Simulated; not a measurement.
**Work function of Ti(0001): what the settings cost and change**

The cell holds 7 atoms: 7 Ti. Its edges and angles: a = 2.950 Å, b = 2.950 Å, c = 32.054 Å, α = 90.0°, β = 90.0°, γ = 60.0°. Vacuum lies along c.

| Quantity | Value |
| --- | --- |
| method | plane-wave DFT, PBE, built-in PAW (and 7 further levels or steps) |
| program | unnamed code |
| settings of one run | metal Ti, face 0001, setting PBE, built-in PAW (420 eV) |
| cost | 10 runs, 29 min in all on 2 threads of Arm Neoverse N1, shared host (the runs of this entry) |
| notes | The program’s warnings: xc potential rough in thin density. The ladder’s slabs use the tabulated experimental lattice constant (two decimals; a low-temperature value for the alkali metals). |
| work function, PBE, built-in PAW (420 eV) | 4.409 eV |
| work function, LDA, built-in PAW (420 eV) | 4.593 eV |
| work function, RPBE, built-in PAW (420 eV) | 4.298 eV |
| work function, r2SCAN, built-in PAW (500 eV) | 4.519 eV |
| work function, LDA, norm-conserving (1143 eV) | 4.595 eV |
| work function, PBE, all layers relaxed | 4.372 eV |

PBE on the default files gives 4.41 eV, and the settings tried spread the value from 4.30 to 4.60 eV. At one geometry LDA lies 0.18 eV above PBE.

[Hosts, paths, dates, database ids (printed as entryN), source tags and the programs' standing remarks are cut or masked in the printed files.]

[Maps of the electrostatic potential energy from the program leave out the sawtooth potential of an applied field or a dipole correction, so their vacuum need not be flat; planar profiles and work functions include it.]
